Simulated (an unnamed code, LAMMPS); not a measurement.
# Charge trapping in glassy 67P2O5-33BaO (mol %) (128 atoms), part 2 of 4

Does an extra electron or hole in glassy 67P2O5-33BaO (mol %) (128 atoms) stay spread out, or do the atoms trap it?

unnamed code; Kohn-Sham DFT, PBE, PAW (set soft_2), plane waves.

The cell: 32 P, 8 Ba and 88 O. The quench rate of 200 K/ps far exceeds what a furnace or splat quench reaches. The network of bonds at the start is that of the classical potential that made the cell. The Brillouin zone is sampled at Γ only, in a cell whose shortest periodic width is 12 Å. The levels lack spin–orbit coupling.

So far. Step 2 (Single point at the start): The r.m.s. force at the start is 1.3 eV/Å. Step 3 (Relaxation): The relaxation converged after 55 steps, 19.0 eV below its start, with a largest force component of 0.044 eV/Å.

### 4. Single point at the relaxed geometry

One more single point at the end of the walk gives the fuller output and checks the residual forces.

Contents of input.yaml:

```yaml
crystal:
  lattice:
    - [12.32022, 0.0, 0.0]
    - [0.0, 12.32022, 0.0]
    - [0.0, 0.0, 12.32022]
  atoms:
    - { symbol: P, position: [0.41319, 0.76351, 0.74905] }
    - { symbol: P, position: [0.24943, 0.49247, 0.35854] }
    - { symbol: P, position: [0.59284, 0.2717, 0.85084] }
    - { symbol: P, position: [0.22177, 0.08204, 0.20462] }
    - { symbol: P, position: [0.28056, 0.70638, 0.57466] }
    - { symbol: P, position: [0.55551, 0.94051, 0.01062] }
    [... 116 atom lines left out ...]
    - { symbol: O, position: [0.74216, 0.43539, 0.26145] }
    - { symbol: O, position: [0.56771, 0.15337, 0.82347] }
    - { symbol: O, position: [0.28764, 0.6018, 0.29002] }
    - { symbol: O, position: [0.3898, 0.75694, 0.61728] }
    - { symbol: O, position: [0.6059, 0.53405, 0.89674] }
    - { symbol: O, position: [0.76619, 0.03665, 0.32497] }
kpoints:
  mp_grid: { grid: [1, 1, 1] }
hamiltonian:
  xc: pbe
scf:
  occupations: { method: fixed }
output:
  forces: true
  stress: true
  populations: true
  dos:
    method: { smearing: { sigma: 0.1 } }
    de: 0.1
    projected: { site_lists: { Ba: [Ba], O: [O], P: [P] } }
  eigenvalues: true
  write_density: true
  write_potential: true
  volumetric_format: npy
  elf: true
```

Started as:

```console
> dft run input.yaml --threads 4 --pin off --max-ram 8192MiB --backend cpu --events-out ev --progress --plain --runs-dir out
```

Numbers of over 12 decimals in the logs are rounded to 6 here.

The log of the run:

```text
[...]
Crystal: 128 atoms, lattice volume = 1870.059 Å³
Basis set: ecut = 420 eV, 36377 PW (Γ), exchange–correlation on 180×180×180 points (8 copies of the dense FFT grid, shifted against one another)
Bands: 512, of which v1, the nominal top of the filled ones, is band 384 counted from 1 (383 counted from 0)
Symmetry: 1 space group operations
[...]
k-points: 1
[...]
SCF iter   1: F=—  HF=-121774.330153 eV  |F-HF|=—  |Δ(HF+E_count)|=         —  Δρ=3.37e-3  dr2=3.00e-1  ethr=1.77e-3  ⟨swp⟩=7.0  Hψ=2084  notcnv=0  defer=126
[...]
SCF iter  10: F=-121774.289161 eV  HF=-121774.289161 eV  |F-HF|=3.05e-8  |Δ(HF+E_count)|=   4.64e-8  Δρ=1.93e-6  dr2=6.21e-8  ethr=1.30e-11  ⟨swp⟩=33.0  Hψ=7300  notcnv=0
SCF 1 converged in 10 iterations: F = -121774.289161 eV  dr2 = 6.21e-8
[...]
WARN: The input density's exchange-correlation potential varies sharply where the density is thin. Do not read a vacuum level from v_tot or v_xc, or from such a field of the output density. On a cell that repeats whose density bears no net charge and no dipole along the vacuum's axis use v_es (v_loc + v_h of the components); [...]
SCF converged after 10 iterations
Free energy (F): -121774.289161 eV
[...]
Internal energy: -121774.289161 eV  (E = F + TS)
E sigma→0 (E₀):  -121774.289161 eV
Fermi energy:    4.220357 eV
[...]
--- Forces (eV/Å), atoms counted from 1 ---
  atom   1  P     -0.01038782    -0.00947730    -0.00405100
  atom   2  P     -0.00058766    -0.00337327    -0.00404904
  atom   3  P      0.00834333    -0.02079127     0.01869552
  atom   4  P     -0.00231226    -0.00759235    -0.01192160
  atom   5  P      0.00771917    -0.02145400     0.00737877
  atom   6  P     -0.00446443     0.00271988    -0.00511295
  atom   7  P      0.00645876     0.00097301    -0.00263225
  atom   8  P     -0.02398181     0.00088135    -0.01783955
  atom   9  P     -0.00187904     0.00616413     0.00311586
  atom  10  P      0.01002806     0.00469230    -0.00201586
  atom  11  P     -0.01054629    -0.00081728    -0.00012830
  atom  12  P     -0.01444026    -0.00889963    -0.00326626
  atom  13  P     -0.01436752    -0.00472690     0.00012357
  atom  14  P     -0.00815074     0.00038362    -0.00407907
[...]
atom 127  O     -0.00027048     0.00394828     0.00050125
  atom 128  O     -0.00599120    -0.00400954    -0.01806160
  max |Σ_I F_I| component: 1.17e-4 eV/Å
--- Stress (GPa, compression-positive) ---
       -0.382168       0.825191       0.493851
        0.825192       0.602944      -0.079007
        0.493851      -0.079009       0.494458
  P = ⅓ Tr σ = 0.2384 GPa (2.384 kbar)
--- Band table (eV) ---
[...]
--- Löwdin populations: 128 sites ---
  site symbol       q [e]
     0      P      2.8626
     1      P      2.8638
     2      P      2.9155
[...]
127      O      6.7277
  spilling = 0.017586 (of n_electrons = 768.000000)
```

The job ended after 22 s (4 threads of Intel Xeon 6975P-C (Granite Rapids), shared host; peak memory 2.9 GiB).

The program notes that the exchange-correlation potential is rough where the density is thin.

The run gave:

```
free energy                                      : -121774.2892 eV
free energy per atom                             : -951.3616 eV/atom
SCF cycles                                       : 10
pressure                                         : 0.2384 GPa
r.m.s. force component                           : 0.0076 eV/Å
longest force                                    : 0.05095 eV/Å
Fermi energy                                     : 4.22 eV
gap (highest filled to lowest empty level) : 3.304 eV
spilling of the projection                       : 0.01759
```

Density of states as counts of states in windows of 1 eV (from the Fermi level), total and the larger projections:

| from (eV) | to (eV) | total | O p | P p | O s | Ba p |
| --- | --- | --- | --- | --- | --- | --- |
| -14 | -13 | 7.2 | 4.1 | 0.8 | 0.8 | 0.0 |
| -13 | -12 | 10.2 | 5.7 | 1.4 | 1.1 | 0.3 |
| -12 | -11 | 44.0 | 8.9 | 2.1 | 1.3 | 29.8 |
| -11 | -10 | 31.5 | 11.0 | 3.3 | 1.2 | 14.5 |
| -10 | -9 | 22.9 | 15.1 | 5.4 | 0.9 | 0.4 |
| -9 | -8 | 13.7 | 9.5 | 3.1 | 0.5 | 0.1 |
| -8 | -7 | 11.9 | 8.5 | 1.5 | 1.3 | 0.0 |
| -7 | -6 | 42.3 | 29.9 | 4.2 | 5.6 | 0.4 |
| -6 | -5 | 65.7 | 51.4 | 5.5 | 5.7 | 0.5 |
| -5 | -4 | 72.3 | 61.6 | 3.9 | 3.8 | 0.5 |
| -4 | -3 | 69.8 | 62.6 | 2.5 | 2.1 | 0.3 |
| -3 | -2 | 96.0 | 88.6 | 3.2 | 1.0 | 0.4 |
| -2 | -1 | 70.8 | 67.0 | 1.5 | 0.4 | 0.2 |
| -1 | 0 | 14.9 | 14.3 | 0.2 | 0.1 | 0.0 |
| 0 | 1 | 0.8 | 0.8 | 0.0 | 0.0 | 0.0 |
| 1 | 3 | 0.0 | 0.0 | 0.0 | 0.0 | 0.0 |
| 3 | 4 | 4.2 | 0.8 | 0.4 | 0.8 | 0.0 |
| 4 | 5 | 13.9 | 1.7 | 1.3 | 1.6 | 0.0 |

With fixed occupations the program's Fermi level is the highest filled level; weight inside the gap is the broadening of levels at its edges.

Between -26 and -14 eV lie 188 more states.

The levels nearest the highest filled one (over half full), pooled over k-points and spins:

| level less the highest filled one (eV) | occupation |
| --- | --- |
| -0.913 | 2 |
| -0.871 | 2 |
| -0.847 | 2 |
| -0.297 | 2 |
| -0.171 | 2 |
| 0 | 2 |
| 3.30 | 0 |
| 3.87 | 0 |
| 4.09 | 0 |
| 4.36 | 0 |
| 4.61 | 0 |
| 4.77 | 0 |

ELF in the ac plane at fractional y = 0.164, with atoms of P and Ba and O within 0.2 Å of it. It is the smooth field of the valence electrons, not physical close to the nuclei.

Ten even steps from '0' (0.00) to '9' (0.88), each cell a mean:
```
01245200378998300000000000000000000
00013565435775100012210000000000000
00013688510110000367863000001332000
00013677620023201687687200036886310
00000244200378621697687300168998620
01110000001588731378863100048998610
14542000001367520022224675213675200
24553100000011100000389889830010000
01111000000000000001796117961000000
23332000000000000000598458961000000
99999511355311111100169999720000015
96249823787643332210013555200000039
94128724998643542100000000000000049
99899513776535763100000000000000016
35653100232223442000000000000000000
00024552000001100014542000000234310
00389997300000001368997300002688752
00598478511210013787599610015886884
00489888534552013788799510026887885
00134554334552001256775200014688762
00000011111210001001110000001233320
00000123100000011000000000000000000
00112344324542000000000000000000000
01345311468997200000000000000000000
```
Columns run along a (12.3 Å), rows up along c (12.3 Å). Atoms in or near the plane, at fractional coordinates: P at (0.19, 0.98), Ba at (0.67, 0.63), Ba at (0.07, 0.49), O at (0.15, 0.26), O at (0.89, 0.25), O at (0.57, 0.25), O at (0.57, 0.82).

Electrostatic potential energy in the ac plane at fractional y = 0.164, with atoms of P and Ba and O within 0.2 Å of it. With pseudopotentials it is smooth inside the atoms' cores, unlike the true potential.

Ten even steps from '0' (-36 eV) to '9' (12 eV), each cell a mean:
```
99985000054369999999999999999999999
99987412478889999999999999999999999
99999877889988899998789999999999999
99999999998888889951038999999999999
99999999998877788950038999998668999
99999999998877788997788888998779999
99999999998887888999887667889999999
99999999999888889998752112588999999
99999999999999999998620000378999999
87778899999999999998730001478999998
53235789999998999999864335788999987
20001578988876788999888778889999886
10001478867741258899999999999999885
42113689988730147899999999999999887
77667899999865578999999999999999988
88888999999988889999999999999999999
99985358999999998886579999999976799
99970005889999988850018999999710279
99984236789999988862139999999721389
99999887788999998899899999999998999
99999988889999999999999999999999999
99999888889999999999999999999999999
99998655688999999999999999999999999
99986100266579999999999999999999999
```
Columns run along a (12.3 Å; values clipped at the 3rd and 97th percentile), rows up along c (12.3 Å). Atoms in or near the plane, at fractional coordinates: P at (0.19, 0.98), Ba at (0.67, 0.63), Ba at (0.07, 0.49), O at (0.15, 0.26), O at (0.89, 0.25), O at (0.57, 0.25), O at (0.57, 0.82).

The highest filled and lowest empty levels differ by 3.30 eV (at Γ alone); a semilocal functional tends to put such gaps too low. In a disordered cell it changes from sample to sample, and tail or defect levels can set it.

### 5. An extra electron, atoms held

The electron count changes by one with the atoms held: a vertical process, on a uniform background, with spin and a narrow Fermi–Dirac smearing. Its energy against the neutral cell hangs on the program's zero of potential.

Contents of input.yaml:

```yaml
crystal:
  lattice:
    - [12.32022, 0.0, 0.0]
    - [0.0, 12.32022, 0.0]
    - [0.0, 0.0, 12.32022]
  atoms:
    [... the 128 atom lines of step 4 ...]
total_charge: -1
kpoints:
  mp_grid: { grid: [1, 1, 1] }
hamiltonian:
  xc: pbe
scf:
  occupations: { method: fermi_dirac, width: 0.01 }
  lower_state_search: "off"
output:
  forces: true
  stress: true
  populations: true
  dos:
    method: { smearing: { sigma: 0.08 } }
    de: 0.1
    projected: { site_lists: { Ba: [Ba], O: [O], P: [P] } }
  eigenvalues: true
  write_density: true
  write_potential: true
  volumetric_format: npy
magnetization:
  spin_polarized: true
  initial_magnetization: 1
```

The log of the run:

```text
[...]
Crystal: 128 atoms, lattice volume = 1870.059 Å³
Basis set: ecut = 420 eV, 36377 PW (Γ), exchange–correlation on 180×180×180 points (8 copies of the dense FFT grid, shifted against one another)
Bands: 513, of which v1, the nominal top of the filled ones, is band 385 counted from 1 (384 counted from 0)
Symmetry: 1 space group operations
[...]
k-points: 1
[...]
Starting moments: Σ|m| = 1 μB on 128 of 128 sites
[...]
SCF iter   1: F=—  HF=-121837.377985 eV  |F-HF|=—  |Δ(HF+E_count)|=         —  Δρ=4.99e-2 (↑4.95e-2 ↓4.99e-2)  dr2=2.31e2  dr2_m=2.82e-2  M=1.000 μB ∫|m|=1.037 μB  β_m=1.00  ethr=3.10e-3  ⟨swp⟩=11.0  Hψ=6522  notcnv=0  defer=227
[...]
spin=Collinear: Resta preconditioning applied to the charge; magnetization (m = ρ↑ − ρ↓) channel mixes plain (no charge-response kernel on spin).
SCF iter   2: F=—  HF=-121790.127227 eV  |F-HF|=—  |Δ(HF+E_count)|=         —  Δρ=2.66e-2 (↑2.65e-2 ↓2.66e-2)  dr2=7.93e1  dr2_m=1.46e-3  M=1.000 μB ∫|m|=1.048 μB  β_m=0.30  ethr=3.10e-3  ⟨swp⟩=3.5  Hψ=1936  notcnv=0  defer=240
[...]
SCF iter   8: F=—  HF=-121766.654315 eV  |F-HF|=—  |Δ(HF+E_count)|=   2.39e-2  Δρ=5.05e-4 (↑4.86e-4 ↓5.05e-4)  dr2=9.43e-3  dr2_m=2.29e-3  M=0.832 μB ∫|m|=0.878 μB  β_m=0.30  ethr=6.17e-6  ⟨swp⟩=9.5  Hψ=1630  notcnv=0  defer=240
[...]
spin-set hold released at iteration 8 (site moments contracting): the magnetisation degrees of freedom join the quasi-Newton model from the next iteration; the mixer history was flushed
SCF iter   9: F=—  HF=-121766.659485 eV  |F-HF|=—  |Δ(HF+E_count)|=   5.17e-3  Δρ=3.70e-4 (↑3.70e-4 ↓3.62e-4)  dr2=5.55e-3  dr2_m=1.48e-3  M=0.856 μB ∫|m|=0.902 μB  β_m=0.65  ethr=1.23e-6  ⟨swp⟩=5.0  Hψ=1364  notcnv=0  defer=240
SCF iter  10: F=—  HF=-121766.669372 eV  |F-HF|=—  |Δ(HF+E_count)|=   9.89e-3  Δρ=1.86e-4 (↑1.86e-4 ↓1.71e-4)  dr2=2.30e-3  dr2_m=1.74e-4  M=0.913 μB ∫|m|=0.966 μB  β_m=0.69  ethr=7.22e-7  ⟨swp⟩=6.0  Hψ=1815  notcnv=0  defer=240
[...]
SCF iter  16: F=-121766.675425 eV  HF=-121766.675425 eV  |F-HF|=3.93e-8  |Δ(HF+E_count)|=   1.42e-7  Δρ=1.03e-6 (↑1.02e-6 ↓1.03e-6)  dr2=8.49e-8  dr2_m=5.43e-9  M=0.930 μB ∫|m|=0.992 μB  β_m=0.86  ethr=1.30e-11  ⟨swp⟩=36.0  Hψ=14832  notcnv=0
SCF iter  17: F=-121766.675425 eV  HF=-121766.675425 eV  |F-HF|=6.82e-9  |Δ(HF+E_count)|=   8.39e-8  Δρ=5.98e-7 (↑5.70e-7 ↓5.98e-7)  dr2=2.82e-8  dr2_m=2.55e-10  M=0.929 μB ∫|m|=0.992 μB  ethr=1.10e-11  ⟨swp⟩=9.5  Hψ=7261  notcnv=0
SCF 1 converged in 17 iterations: F = -121766.675425 eV  dr2 = 2.82e-8
[...]
SCF converged after 17 iterations
Magnetization: 0.9294 μB (384.9647 up, 384.0353 down)
Absolute magnetization: 0.9925 μB (∫|ρ↑−ρ↓|, with the PAW one-centre terms)
[...]
Per-site moments (μB) at R_I (Å): [(0.000900848, 0.617419), (0.00105077, 0.613915), (0.000336951, 0.619900), (0.0011283, 0.605199), (0.00344241, 0.610264), [...]
Free energy (F): -121766.675425 eV
[...]
Internal energy: -121766.672371 eV  (E = F + TS)
E sigma→0 (E₀):  -121766.673898 eV
Entropy (-TS):   -0.003054 eV (-0.024 meV/atom)
Fermi energy:    7.708997 eV
[...]
Σ components = -121766.675425   (vs F -121766.675425, Δ=0.00e0)
--- Forces (eV/Å), atoms counted from 1 ---
  atom   1  P      0.08736885     0.03066681    -0.10277259
  atom   2  P      0.05506125     0.27381381    -0.12542731
  atom   3  P      0.02257745     0.01772940    -0.01610102
  atom   4  P     -0.11237231    -0.25279241     0.09583264
[...]
atom 128  O      0.08827697     0.15043035    -0.12229204
  max |Σ_I F_I| component: 4.08e-5 eV/Å
--- Stress (GPa, compression-positive) ---
        0.494898       0.699358       0.483980
        0.699359       1.341888      -0.085804
        0.483981      -0.085805       1.233630
  P = ⅓ Tr σ = 1.0235 GPa (10.235 kbar)
--- Band table (eV) ---
[...]
--- Löwdin populations: 128 sites ---
  site symbol       q [e]    m [muB]
     0      P      2.8663     0.0037
     1      P      2.8692     0.0049
     2      P      2.9182     0.0008
[...]
127      O      6.7326     0.0027
  spilling = 0.017619 (of n_electrons = 769.000000)
```

Elapsed: 63 s, on 4 threads; peak memory 4.9 GiB; 4.1 min of CPU time.

An extra electron, atoms held: the energy stands 7.61 eV above that of the reference, with a moment of 0.93 μB.

The levels nearest the highest filled one (over half full), pooled over k-points and spins:

| level less the highest filled one (eV) | occupation |
| --- | --- |
| -3.76 | 1 |
| -3.55 | 1 |
| -3.55 | 1 |
| 0 | 0.965 |
| 0.0662 | 0.035 |
| 0.643 | 0 |
| 0.729 | 0 |
| 0.759 | 0 |

Spin density in the ac plane at fractional y = 0.164, with atoms of P and Ba and O within 0.2 Å of it.

Ten even steps from '0' (-0.25 × 1e-3 e/Å³) to '9' (4.48 × 1e-3 e/Å³), each cell a mean:
```
00012201310000000000000000000001111
00011101100000000000000000000000000
00000000000000000000000000000000000
00000000000000000001100000000000000
00000000000000000002200000000000000
00000000000000000000000000000000000
00000000000000000000000000011111000
00000000111100000000000010011111110
00000001110000000000000011011111111
00000011000000000000000111011111111
00000000000000000000000000011111111
01100000000001000000000000111111110
11110000000001000000000001111111110
01110000000011000000000000111111110
00000000000011000000000000001111111
00000000000000000000000000000000011
00000000000000000000000000000001000
00001430000000011003100000000059300
00001210000000111102200000000024100
00000000110000011100000000000000000
00000000100000000000000000000000000
00000000100000000000000000000000000
00000123310000000000000000000000011
00011234510000000000000000000000111
```
Columns run along a (12.3 Å), rows up along c (12.3 Å). Atoms in or near the plane, at fractional coordinates: P at (0.19, 0.98), Ba at (0.67, 0.63), Ba at (0.07, 0.49), O at (0.15, 0.26), O at (0.89, 0.25), O at (0.57, 0.25), O at (0.57, 0.82).

[end of part 2 of 4]

[Logs are printed without paths, hosts, clocks, repeated set-up lines and the standing remarks that a program may print on its own settings, such as how far it seeks lower states.]

[Hosts, paths, dates, database ids (printed as entryN), source tags and the programs' standing remarks are cut or masked in the printed files.]
